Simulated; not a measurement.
# Phonon-limited resistivity of Ti-Pt-Pt-Ti stack of (100) layers

Question: is the lattice of Ti-Pt-Pt-Ti stack of (100) layers stable, and if so, what are its coupling constant and resistivity?

Program: an electronic-structure code. Level of theory: DFT PBEsol, scalar-relativistic, plane waves, PAW; PAW set soft_1. Results are calculated unless marked as measured.

### Step 1. The starting structure

The cell holds 4 atoms: 2 Ti and 2 Pt. Its edges and angles: a = 2.772 Å, b = 2.772 Å, c = 16.880 Å, α = 90.0°, β = 90.0°, γ = 90.0°. Vacuum lies along c.

### Step 2. Rough relaxation

Large forces or a large pressure at the start call for a first relaxation with loose thresholds.

File input.yaml:

```yaml
crystal:
  lattice:
    - [2.77186, 0.0, 0.0]
    - [0.0, 2.77186, 0.0]
    - [0.0, 0.0, 16.88]
  atoms:
    - { symbol: Ti, position: [0.0, 0.0, 0.32582938] }
    - { symbol: Pt, position: [0.5, 0.5, 0.44194313] }
    - { symbol: Pt, position: [0.0, 0.0, 0.55805687] }
    - { symbol: Ti, position: [0.5, 0.5, 0.67417062] }
  periodic: [true, true, false]
kpoints:
  mp_grid: { grid: [8, 8, 1] }
hamiltonian:
  xc: pbesol
  pseudopotentials: { kind: paw, paw: { folder: soft_1 }, xc_functional: pbe }
scf:
  occupations: { method: gaussian, width: 0.1 }
output:
  forces: true
  stress: true
  eigenvalues: true
relax:
  adjacent_minimum: "off"
  f_tol: 0.05
  max_steps: 80
  cell: { stress_2d_tol: 0.02 }
```

Run with:

```console
> dft run input.yaml --threads 4 --pin off --max-ram 12288MiB --backend cpu --events-out ev --progress --plain --runs-dir out
```

Numbers of over 12 decimals in the logs are rounded to 6 here.

The log of the run:

```text
Warning: crystal.periodic: the lattice vector that does not repeat stood 0.000° off the slab's normal, 16.880 Å along it as the deck builds it. The run solves the slab on a vector along the normal, 35.560 Å long, with every atom where it was (on the deck's vector they left 11.00 Å outside them, and the widest stretch free of ions among them is 1.96 Å). A fractional position that the run reports is one of the run's ce [...]
The last accepted step is kept in <dir> (removed where the run ends without a failure and the disk answers)
crystal.periodic: the lattice vector that does not repeat stood 0.000° off the slab's normal, 16.880 Å along it as the deck builds it. The run solves the slab on a vector along the normal, 35.560 Å long, with every atom where it was (on the deck's vector they left 11.00 Å outside them, and the widest stretch free of ions among them is 1.96 Å). A fractional position that the run reports is one of the run's cell, which [...]
Engine: dft, aarch64-unknown-linux-gnu
Pseudopotentials: kind: paw
Pseudopotential: Ti, paw, valence charge 12, recommended cutoff 420 eV (normal), soft_1/Ti.paw
Pseudopotential: Pt, paw, valence charge 18, recommended cutoff 420 eV (normal), soft_1/Pt.paw
Functional definition: PBEsol
  exchange = pbesol_x
  correlation = pbesol_c
Crystal: 4 atoms, lattice volume = 273.215 Å³
Basis set: ecut = 420 eV, 5459 PW (Γ), exchange–correlation on 40×40×480 points (8 copies of the dense FFT grid, shifted against one another)
Bands: 36, of which v1, the nominal top of the filled ones, is band 30 counted from 1 (29 counted from 0)
Symmetry: 16 space group operations
Space group: P4/nmm (ITA 129), of the structure as read, at distance tolerance 6.5e-5 Å
k-points: 15 of 64
Non-local potential: Ti, projectors of the file, l = 0: 3, l = 1: 2, l = 2: 3, l = 3: 1
Non-local potential: Pt, projectors of the file, l = 0: 3, l = 1: 2, l = 2: 2, l = 3: 1
PAW form: soft (Blöchl's): semilocal exchange-correlation on the pseudo side does not see the compensation charge
PAW frozen core: Ti, regenerated for the run's functional, and the local potential with it (the file was generated under x = pbe(κ = 0.804, μ = 0.219515), c = pbe(β = 0.066725))
PAW frozen core: Pt, regenerated for the run's functional, and the local potential with it (the file was generated under x = pbe(κ = 0.804, μ = 0.219515), c = pbe(β = 0.066725))
PAW one-centre angular grid: Ti, 590 points (default); XC on 64 Gauss nodes
PAW one-centre angular grid: Pt, 590 points (default); XC on 64 Gauss nodes
Initial density: superposition of atomic densities (neutral atoms: chi_scale 0, normalization atom)
Initial wavefunctions: pseudopotential atomic-orbital guess
Functional: x = pbesol(κ = 0.804, μ = 0.123457), c = pbesol(β = 0.046)
SCF iter   1: F=—  HF=-29722.820945 eV  |F-HF|=—  |Δ(HF+E_count)|=         —  Δρ=8.06e-2  dr2=5.96e1  ethr=3.10e-3  ⟨swp⟩=13.3  Hψ=3682  notcnv=0
preconditioner: auto → LDOS  [metal: Δε(μ)=0.054 eV  Ē_g=4.079 eV  σ=0.100 eV  W_gap=0.28  n_scr=22 (ndim 8)  ℏωp=11.9 eV  f_vac=0.704  D(μ)=3.73/eV (n_scr^D=16)  β→1.0]
SCF iter   2: F=—  HF=-29722.995127 eV  |F-HF|=—  |Δ(HF+E_count)|=   1.74e-1  Δρ=6.18e-2  dr2=2.32e1  ethr=3.10e-3  ⟨swp⟩=5.0  Hψ=1748  notcnv=0  defer=10
SCF iter   3: F=—  HF=-29718.374005 eV  |F-HF|=—  |Δ(HF+E_count)|=    4.62e0  Δρ=1.51e-2  dr2=1.33e0  ethr=3.10e-3  ⟨swp⟩=4.2  Hψ=1517  notcnv=0  defer=12
SCF iter   4: F=—  HF=-29718.266817 eV  |F-HF|=—  |Δ(HF+E_count)|=   1.07e-1  Δρ=2.98e-3  dr2=1.72e-1  ethr=2.22e-3  ⟨swp⟩=3.1  Hψ=1055  notcnv=0  defer=12
SCF iter   5: F=—  HF=-29718.264485 eV  |F-HF|=—  |Δ(HF+E_count)|=   2.33e-3  Δρ=2.05e-3  dr2=2.31e-2  ethr=2.86e-4  ⟨swp⟩=3.1  Hψ=1021  notcnv=0  defer=12
SCF iter   6: F=—  HF=-29718.263782 eV  |F-HF|=—  |Δ(HF+E_count)|=   7.03e-4  Δρ=7.62e-4  dr2=1.66e-3  ethr=3.85e-5  ⟨swp⟩=3.7  Hψ=1130  notcnv=0  defer=10
SCF iter   7: F=—  HF=-29718.263805 eV  |F-HF|=—  |Δ(HF+E_count)|=   2.31e-5  Δρ=3.16e-4  dr2=1.18e-3  ethr=2.77e-6  ⟨swp⟩=3.8  Hψ=1155  notcnv=0  defer=10
SCF iter   8: F=—  HF=-29718.263857 eV  |F-HF|=—  |Δ(HF+E_count)|=   5.22e-5  Δρ=8.60e-5  dr2=3.41e-5  ethr=1.97e-6  ⟨swp⟩=2.1  Hψ=653  notcnv=0  defer=10
SCF iter   9: F=—  HF=-29718.263795 eV  |F-HF|=—  |Δ(HF+E_count)|=   6.25e-5  Δρ=3.73e-5  dr2=1.08e-5  ethr=5.68e-8  ⟨swp⟩=3.6  Hψ=1150  notcnv=0  defer=10
SCF iter  10: F=—  HF=-29718.263795 eV  |F-HF|=—  |Δ(HF+E_count)|=   1.15e-7  Δρ=1.28e-5  dr2=6.21e-7  ethr=1.80e-8  ⟨swp⟩=2.5  Hψ=776  notcnv=0  defer=10
SCF iter  11: F=-29718.263795 eV  HF=-29718.263795 eV  |F-HF|=2.00e-8  |Δ(HF+E_count)|=   3.54e-7  Δρ=5.72e-6  dr2=6.77e-8  ethr=1.67e-10  ⟨swp⟩=16.3  Hψ=3504  notcnv=0
SCF 1 converged in 11 iterations: F = -29718.263795 eV  dr2 = 6.77e-8
  greatest PAW one-centre occupation: 1.000 electrons in one spin orbital (limit 2), on the Pt atom at site 2 (counted from 0), in its partial waves of l = 0
relax step   1: F+E_penalty+E_count = -29718.26379538 eV  Δ(F+E_penalty+E_count) = +0.000e0 eV  max|allowed force component| = 1.722e0 eV/Å  Δτ_max = 0.0000 Å  P = -6.457 N/m  Ω = 273.215 Å³  fix = [c, alpha, beta]  reactions: c -0.000 N/m  (11 SCF iters, dr2 threshold 1.00e-7 eV, accepted)
Crystal: 4 atoms, lattice volume = 258.182 Å³
Basis set: ecut = 420 eV, 5115 PW (Γ), exchange–correlation on 40×40×480 points (8 copies of the dense FFT grid, shifted against one another)
Initial density: handed on by an earlier stage of this run
Initial wavefunctions: those handed on with the density
SCF iter   1: F=—  HF=-29718.530691 eV  |F-HF|=—  |Δ(HF+E_count)|=         —  Δρ=1.91e-2  dr2=2.91e0  ethr=3.10e-3  ⟨swp⟩=13.1  Hψ=2897  notcnv=0
preconditioner: auto → LDOS  [metal: Δε(μ)=0.027 eV  Ē_g=4.527 eV  σ=0.100 eV  W_gap=0.15  n_scr=24 (ndim 8)  ℏωp=12.2 eV  f_vac=0.714  D(μ)=8.54/eV (n_scr^D=62)  β→1.0]
SCF iter   2: F=—  HF=-29718.369719 eV  |F-HF|=—  |Δ(HF+E_count)|=   1.61e-1  Δρ=5.70e-3  dr2=2.37e-1  ethr=3.10e-3  ⟨swp⟩=2.6  Hψ=911  notcnv=0  defer=11
SCF iter   3: F=—  HF=-29718.372643 eV  |F-HF|=—  |Δ(HF+E_count)|=   2.92e-3  Δρ=4.14e-3  dr2=1.21e-1  ethr=3.95e-4  ⟨swp⟩=3.5  Hψ=1245  notcnv=0  defer=11
SCF iter   4: F=—  HF=-29718.359784 eV  |F-HF|=—  |Δ(HF+E_count)|=   1.29e-2  Δρ=9.58e-4  dr2=4.61e-3  ethr=2.01e-4  ⟨swp⟩=2.6  Hψ=904  notcnv=0  defer=11
SCF iter   5: F=—  HF=-29718.360140 eV  |F-HF|=—  |Δ(HF+E_count)|=   3.56e-4  Δρ=4.16e-4  dr2=1.45e-3  ethr=7.69e-6  ⟨swp⟩=3.2  Hψ=1178  notcnv=0  defer=11
SCF iter   6: F=—  HF=-29718.359989 eV  |F-HF|=—  |Δ(HF+E_count)|=   1.51e-4  Δρ=1.53e-4  dr2=4.81e-5  ethr=2.41e-6  ⟨swp⟩=3.3  Hψ=985  notcnv=0  defer=11
[...]
SCF iter   5: F=—  HF=-29718.482816 eV  |F-HF|=—  |Δ(HF+E_count)|=   1.49e-3  Δρ=4.72e-4  dr2=1.30e-3  ethr=1.10e-5  ⟨swp⟩=3.3  Hψ=907  notcnv=0  defer=7
SCF iter   6: F=—  HF=-29718.482544 eV  |F-HF|=—  |Δ(HF+E_count)|=   2.72e-4  Δρ=7.66e-5  dr2=2.25e-5  ethr=2.17e-6  ⟨swp⟩=3.3  Hψ=1123  notcnv=0  defer=7
SCF iter   7: F=—  HF=-29718.482480 eV  |F-HF|=—  |Δ(HF+E_count)|=   6.38e-5  Δρ=3.34e-5  dr2=6.40e-6  ethr=3.75e-8  ⟨swp⟩=4.1  Hψ=1320  notcnv=0  defer=7
SCF iter   8: F=—  HF=-29718.482481 eV  |F-HF|=—  |Δ(HF+E_count)|=   9.87e-7  Δρ=1.59e-5  dr2=8.01e-7  ethr=1.07e-8  ⟨swp⟩=3.5  Hψ=1041  notcnv=0  defer=7
SCF iter   9: F=-29718.482481 eV  HF=-29718.482481 eV  |F-HF|=1.18e-7  |Δ(HF+E_count)|=   9.11e-8  Δρ=5.58e-6  dr2=2.68e-7  ethr=6.67e-10  ⟨swp⟩=14.9  Hψ=3223  notcnv=0
SCF 3 converged in 9 iterations: F = -29718.482481 eV  dr2 = 2.68e-7
relax step   3: F+E_penalty+E_count = -29718.48248089 eV  Δ(F+E_penalty+E_count) = -1.225e-1 eV  max|allowed force component| = 2.772e-1 eV/Å  Δτ_max = 0.0505 Å  P = -1.997 N/m  Ω = 266.668 Å³  energy of the carried Pulay correction = +4.628e-4 eV  fix = [c, alpha, beta]  reactions: c -0.000 N/m  (9 SCF iters, dr2 threshold 4.00e-7 eV, accepted)
[...]
relax step   4: F+E_penalty+E_count = -29718.49202627 eV  Δ(F+E_penalty+E_count) = -9.545e-3 eV  max|allowed force component| = 1.465e-1 eV/Å  Δτ_max = 0.0585 Å  P = +1.463 N/m  Ω = 264.664 Å³  energy of the carried Pulay correction = +6.067e-4 eV  fix = [c, alpha, beta]  reactions: c +0.000 N/m  (8 SCF iters, dr2 threshold 4.00e-7 eV, accepted)
[...]
relax step   5: F+E_penalty+E_count = -29718.49681239 eV  Δ(F+E_penalty+E_count) = -4.786e-3 eV  max|allowed force component| = 1.908e-2 eV/Å  Δτ_max = 0.0160 Å  P = +0.107 N/m  Ω = 265.864 Å³  energy of the carried Pulay correction = +5.203e-4 eV  fix = [c, alpha, beta]  reactions: c +0.000 N/m  (6 SCF iters, dr2 threshold 4.00e-7 eV, accepted)
[...]
relax step   6: F+E_penalty+E_count = -29718.49691698 eV  Δ(F+E_penalty+E_count) = -1.046e-4 eV  max|allowed force component| = 7.065e-3 eV/Å  Δτ_max = 0.0037 Å  P = +0.032 N/m  Ω = 266.169 Å³  energy of the carried Pulay correction = +4.985e-4 eV  fix = [c, alpha, beta]  reactions: c +0.000 N/m  (8 SCF iters, dr2 threshold 1.13e-8 eV, accepted)
[...]
relax step   7: F+E_penalty+E_count = -29718.49692302 eV  Δ(F+E_penalty+E_count) = -6.038e-6 eV  max|allowed force component| = 1.356e-4 eV/Å  Δτ_max = 0.0017 Å  P = +0.002 N/m  Ω = 266.311 Å³  energy of the carried Pulay correction = +4.883e-4 eV  fix = [c, alpha, beta]  reactions: c +0.000 N/m  (8 SCF iters, dr2 threshold 1.02e-9 eV, accepted)
Initial wavefunctions: pseudopotential atomic-orbital guess (no wavefunctions were taken with the density)
iter 1 solved again at ethr=1.10e-7 eV; its pass at ethr=3.10e-3 eV (dr2=6.60e-5 eV) is discarded
SCF iter   1: F=—  HF=-29718.496502 eV  |F-HF|=—  |Δ(HF+E_count)|=         —  Δρ=2.57e-5  dr2=3.03e-7  ethr=1.10e-7  ⟨swp⟩=7.4  Hψ=6424  notcnv=0
preconditioner: auto → LDOS  [metal: Δε(μ)=0.017 eV  Ē_g=4.538 eV  σ=0.100 eV  W_gap=0.09  n_scr=24 (ndim 8)  ℏωp=12.0 eV  f_vac=0.713  D(μ)=5.79/eV (n_scr^D=22)  β→1.0]
SCF iter   2: F=—  HF=-29718.496362 eV  |F-HF|=—  |Δ(HF+E_count)|=   1.40e-4  Δρ=6.55e-6  dr2=1.55e-7  ethr=5.05e-10  ⟨swp⟩=4.3  Hψ=1577  notcnv=0
SCF iter   3: F=—  HF=-29718.496362 eV  |F-HF|=—  |Δ(HF+E_count)|=   8.33e-9  Δρ=2.58e-6  dr2=1.74e-8  ethr=2.59e-10  ⟨swp⟩=3.3  Hψ=1218  notcnv=0
SCF iter   4: F=—  HF=-29718.496362 eV  |F-HF|=—  |Δ(HF+E_count)|=   8.79e-9  Δρ=6.69e-7  dr2=3.95e-9  ethr=2.91e-11  ⟨swp⟩=2.9  Hψ=1144  notcnv=0
SCF iter   5: F=—  HF=-29718.496362 eV  |F-HF|=—  |Δ(HF+E_count)|=   3.91e-9  Δρ=3.59e-7  dr2=4.25e-10  ethr=6.58e-12  ⟨swp⟩=3.4  Hψ=1063  notcnv=0
SCF iter   6: F=—  HF=-29718.496362 eV  |F-HF|=—  |Δ(HF+E_count)|=   3.39e-9  Δρ=1.31e-7  dr2=9.13e-11  ethr=1.00e-12  ⟨swp⟩=3.9  Hψ=1201  notcnv=0
SCF iter   7: F=—  HF=-29718.496362 eV  |F-HF|=—  |Δ(HF+E_count)|=   1.35e-9  Δρ=4.75e-8  dr2=7.66e-12  ethr=1.00e-12  ⟨swp⟩=1.5  Hψ=613  notcnv=0
SCF iter   8: F=—  HF=-29718.496362 eV  |F-HF|=—  |Δ(HF+E_count)|=  3.42e-10  Δρ=2.69e-8  dr2=3.16e-12  ethr=1.00e-12  ⟨swp⟩=13.7  Hψ=4062  notcnv=0
SCF iter   9: F=-29718.496362 eV  HF=-29718.496362 eV  |F-HF|=5.09e-11  |Δ(HF+E_count)|=  1.09e-10  Δρ=7.44e-9  dr2=1.40e-13  ethr=1.00e-12  ⟨swp⟩=7.6  Hψ=2639  notcnv=0
SCF 8 converged in 9 iterations: F = -29718.496362 eV  dr2 = 1.40e-13
relax step   8: F+E_penalty+E_count = -29718.49636207 eV  Δ(F+E_penalty+E_count) = +5.609e-4 eV  max|allowed force component| = 1.404e-4 eV/Å  Δτ_max = 0.0000 Å  P = +0.015 N/m  Ω = 266.311 Å³  fix = [c, alpha, beta]  reactions: c +0.000 N/m  stress off target by 1.45e-2 N/m on what of the cell is left free  SCF on the basis re-selected at this cell (its energy is not comparable with the rows above)  (9 SCF iters)
basis re-selected at this cell: Δ(F+E_penalty+E_count) = +5.609e-4 eV, ΔP = +0.012 N/m vs the last step (what re-selecting the basis moved, of the pressure what is left beyond the Pulay correction that the steps carried, after the strain that the cell walked since its last selection, with what the two solves' SCF thresholds leave and, on support functions, any second-order correction that the steps lacked; it is no m [...]
SCF converged after 9 iterations
Free energy (F): -29718.496362 eV
Harris-Foulkes:  -29718.496362 eV  (|F-HF|=5.09e-11)
Internal energy: -29718.467397 eV  (E = F + TS)
E sigma→0 (E₀):  -29718.481879 eV
Entropy (-TS):   -0.028965 eV (-7.241 meV/atom)
Fermi energy:    -4.624263 eV
--- Per-component energies (eV) ---
  E_band       = -2021.333039
  E_kinetic    = 1757.369398
  E_local      = -287882.269177  (includes V_loc(G=0)·N_el)
  E_nonlocal   = 538.376819
  E_hartree    = 142693.490049
  E_xc         = -692.829987
  E_vxc        = -832.168130  (∫ρ·V_xc dr)
  E_paw        = -20727.270729  (= ΣΔE_a)
  E_vpaw       = -989.624128  (= ΣTr[D̂ρ^β])
  E_aug_tail   = 0.002044  (compensation charges beyond the density's cutoff)
  E_ewald      = 134593.811354
  E_core_change = 0.852832  (= ΣΔE_core)
  E_smearing   = -0.028965  (= −TS)
  E_closure    = 0.000000  (closes the sum)
  Σ components = -29718.496362   (vs F -29718.496362, Δ=0.00e0)
--- Forces (eV/Å), atoms counted from 1 ---
  atom   1  Ti     0.00000000    -0.00000000    -0.00011582
  atom   2  Pt    -0.00000000     0.00000000     0.00014044
  atom   3  Pt     0.00000000    -0.00000000    -0.00014044
  atom   4  Ti    -0.00000000     0.00000000     0.00011582
  max |Σ_I F_I| component: 2.71e-20 eV/Å
--- 2D stress c σ (N/m, compression-positive) ---
        0.014514       0.000000       0.000000
        0.000000       0.014514      -0.000000
        0.000000      -0.000000       0.000000
  P = ½ c Tr σ = 0.0145 N/m
--- Band table (eV; the first three rows and the last of 15) ---
  k-point 0: bands = [... 26 lower, -6.1619, -5.7421, -5.5588, -5.4747, -5.2886, -4.8384, -4.4709, -4.2136, ... 2 higher]
  k-point 1: bands = [... 26 lower, -5.7545, -5.6803, -5.6633, -5.2937, -5.1974, -4.9750, -4.4221, -4.1205, ... 2 higher]
  k-point 2: bands = [... 26 lower, -6.3335, -5.8599, -5.2883, -5.1271, -4.8494, -4.8454, -4.2812, -3.6005, ... 2 higher]
  k-point 14: bands = [... 26 lower, -4.6408, -4.6408, -4.0515, -4.0515, -3.3226, -3.3226, -2.2478, -2.2478, ... 2 higher]
--- Relaxed structure (7 steps of the walk, 7 accepted, 1 SCFs on fresh bases) ---
  F+E_penalty+E_count = -29718.49636207 eV   max|allowed force component| = 1.404e-4 eV/Å   (the final SCF, on the basis selected at the relaxed cell)
  cell:  # Å, volume = 266.3111 Å³
    - [2.736615, 0, 0]
    - [0, 2.736615, 0]
    - [0, 0, 35.5600002624]
  atoms:
    - { symbol: Ti, position: [0, 0, 0.155451] }
    - { symbol: Pt, position: [0.5, 0.5, 0.207055] }
    - { symbol: Pt, position: [0, 0, 0.267636] }
    - { symbol: Ti, position: [0.5, 0.5, 0.319239] }
```

The job ended after 26 s (4 threads of Arm Neoverse V1, shared host; peak memory 0.68 GiB; 98 s of CPU time).

Relaxation path:

```
step  energy less that of the first step (eV)  largest force component (eV/Å)  volume (Å³)
   1                                   0.0000                          1.7216       273.21
   2                                  -0.0961                          1.1702       258.18
   3                                  -0.2187                          0.2772       266.67
   4                                  -0.2282                          0.1465       264.66
   5                                  -0.2330                          0.0191       265.86
   6                                  -0.2331                          0.0071       266.17
   7                                  -0.2331                          0.0001       266.31
  8*                                  -0.2326                          0.0001       266.31
```

Relaxation steps marked * repeat the geometry before them on a plane-wave basis chosen anew for their cell, so energy and pressure can jump there.

The run keeps the 16 symmetry operations that it works with, so distortions that break them were not tested.

```
cell as run  before  after  change
      a (Å)   2.772  2.737  -1.3 %
      b (Å)   2.772  2.737  -1.3 %
```

The atoms that moved most (Å, along periodic axes as changes of fractional coordinates times the final cell, across vacuum about the mean position):

```
atom     dx     dy      dz  length
 Pt3  0.000  0.000   0.097   0.097
 Pt2  0.000  0.000  -0.097   0.097
 Ti4  0.000  0.000  -0.028   0.028
 Ti1  0.000  0.000   0.028   0.028
```

The relaxed structure:

```xyz
4
Lattice="2.7366 0.0000 0.0000 0.0000 2.7366 0.0000 0.0000 0.0000 35.5600" Properties=species:S:1:pos:R:3
Ti    0.0000    0.0000    5.5278
Pt    1.3683    1.3683    7.3629
Pt    0.0000    0.0000    9.5171
Ti    1.3683    1.3683   11.3522
```

Numbers from this step:

```
metallic on mesh  : yes
gap on the k-mesh : 0 eV
```

The relaxation ends with a largest force component of 1.4e-4 eV/Å.

### Step 3. Relaxing cell and atoms

The structure is brought to rest under this functional.

input.yaml, the sections that differ from step 2:

```yaml
crystal:
  lattice:
    - [2.7366152487, 0.0, 0.0]
    - [0.0, 2.7366152487, 0.0]
    - [0.0, 0.0, 35.5600002624]
  atoms:
    - { symbol: Ti, position: [0.0, 0.0, 0.1554512537] }
    - { symbol: Pt, position: [0.5, 0.5, 0.2070550276] }
    - { symbol: Pt, position: [0.0, 0.0, 0.2676356326] }
    - { symbol: Ti, position: [0.5, 0.5, 0.3192394065] }
  periodic: [true, true, false]
kpoints:
  mp_grid: { grid: [10, 10, 1] }
relax:
  adjacent_minimum: "off"
  f_tol: 0.005
  max_steps: 80
  cell: { stress_2d_tol: 0.02 }
# hamiltonian, scf, output: as in step 2
```

The log of the run:

```text
[the first part of the log is left out]
  E_aug_tail   = 0.002053  (compensation charges beyond the density's cutoff)
  E_ewald      = 134426.271209
  E_core_change = 0.852832  (= ΣΔE_core)
  E_smearing   = -0.030512  (= −TS)
  E_closure    = 0.000000  (closes the sum)
  Σ components = -29718.485442   (vs F -29718.485442, Δ=0.00e0)
--- Forces (eV/Å), atoms counted from 1 ---
  atom   1  Ti    -0.00000000     0.00000000    -0.00039396
  atom   2  Pt     0.00000000     0.00000000     0.00033598
[...]
-0.000000       0.004416       0.000000
       -0.000000       0.000000       0.000000
  P = ½ c Tr σ = 0.0044 N/m
--- Band table (eV; the first three rows and the last of 21) ---
[...]
--- Relaxed structure (5 steps of the walk, 4 accepted, 1 SCFs on fresh bases) ---
[...]
cell:  # Å, volume = 266.9896 Å³
    - [2.740099, 0, 0]
    - [0, 2.740099, 0]
    - [0, 0, 35.5600002624]
  atoms:
    - { symbol: Ti, position: [0, 0, 0.155764] }
    - { symbol: Pt, position: [0.5, 0.5, 0.207185] }
    - { symbol: Pt, position: [0, 0, 0.267506] }
    - { symbol: Ti, position: [0.5, 0.5, 0.318927] }
```

It took 26 s on 4 threads; peak memory 0.7 GiB.

The steps of the relaxation:

```
step  energy less that of the first step (eV)  largest force component (eV/Å)  volume (Å³)
   1                                   0.0000                          0.0316       266.31
   2                                   0.0014                          0.1159       266.95
   3                                  -0.0005                          0.0114       266.77
   4                                  -0.0005                          0.0081       266.92
   5                                  -0.0005                          0.0004       266.99
   6                                  -0.0005                          0.0004       266.99
```

The log counts 1 steps on a newly chosen plane-wave basis, not all of them marked here; energy and pressure can jump at such steps. Relaxation step 2 was tried and not accepted.

```
cell as run  before  after  change
      a (Å)   2.737  2.740  +0.1 %
      b (Å)   2.737  2.740  +0.1 %
```

The atoms that moved most (Å, along periodic axes as changes of fractional coordinates times the final cell, across vacuum about the mean position):

```
atom     dx     dy      dz  length
 Ti1  0.000  0.000   0.011   0.011
 Ti4  0.000  0.000  -0.011   0.011
```

Final coordinates:

```cif
data_structure
_symmetry_space_group_name_H-M 'P 1'
_symmetry_Int_Tables_number 1
_cell_length_a 2.7401
_cell_length_b 2.7401
_cell_length_c 35.5600
_cell_angle_alpha 90.000
_cell_angle_beta 90.000
_cell_angle_gamma 90.000
_cell_volume 266.99
loop_
_atom_site_label
_atom_site_type_symbol
_atom_site_fract_x
_atom_site_fract_y
_atom_site_fract_z
_atom_site_occupancy
Ti1 Ti 0.00000 0.00000 0.15576 1
Pt2 Pt 0.50000 0.50000 0.20719 1
Pt3 Pt 0.00000 0.00000 0.26751 1
Ti4 Ti 0.50000 0.50000 0.31893 1
```

[end of part 1 of 4]

[Logs are printed without paths, hosts, clocks, repeated set-up lines and the standing remarks that a program may print on its own settings, such as how far it seeks lower states.]

[Hosts, paths, dates, database ids (printed as entryN), source tags and the programs' standing remarks are cut or masked in the printed files.]
